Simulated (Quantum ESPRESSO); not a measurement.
**Magnetic state of two Co on Sn sites of SnO2, 3.19 Å apart from several starts**

The cell holds 18 atoms: 2 Co, 4 Sn and 12 O. Cell: a = 4.737 Å, b = 4.737 Å, c = 9.558 Å, α = 90.0°, β = 90.0°, γ = 90.0°. It derives from SnO2.

```
method                  : PBE with U = 3.5 eV on Co d (ortho-atomic projectors); plane waves with GBRV 1.5 PBE potentials, no spin-orbit coupling (and 1 further level or step)
program                 : Quantum ESPRESSO 7.5
settings of one run     : GBRV 1.5 PBE, cutoff 544.23 eV, 5×5×3 k-mesh, 105 bands, fermi-dirac occupations, smearing width 0.05 eV, collinear spin, SCF threshold 3.60e-8, Hubbard form dudarev, Hubbard projectors ortho-atomic, mesh matched on, starting moments on Co, summing to 5.4 μB
cost                    : 2 runs, 21 min in all on 4 MPI ranks of Arm Neoverse N1, shared host (the runs of this entry)
notes                   : The run is spin-polarised, with a total moment of 6.87 μB a cell (absolute 7.24). The smearing term is large for its width, so states at the Fermi level are partly filled: at this level the cell is a metal or has a gap of a few widths at most. The cell was built by rule and the atoms were not relaxed, which can move these energies.
lowest state found      : ferromagnetic (from ferro ++)
largest site moment     : 2.77 μB
next state with moments : antiferromagnetic, 39.8 meV a seeded atom higher
```

The smearing terms TS of the orders run from 27 to 47 meV a seeded atom, so the differences would change at a smaller width: an order with a larger TS is lowered more by the smearing. Only these 2 starts were compared; other wavevectors, canted and longer-period orders were not.

[Logs and program files are shortened in this print: banners, set-up blocks, solver, clock and traceback lines can be left out without a mark of their own.]

[Logs are printed without paths, hosts, clocks, repeated set-up lines and the standing remarks that a program may print on its own settings, such as how far it seeks lower states.]

[Hosts, paths, dates, database ids (printed as entryN), source tags and the programs' standing remarks are cut or masked in the printed files.]

[Where a cell is said to come from a database of computed structures, the database is the Materials Project.]
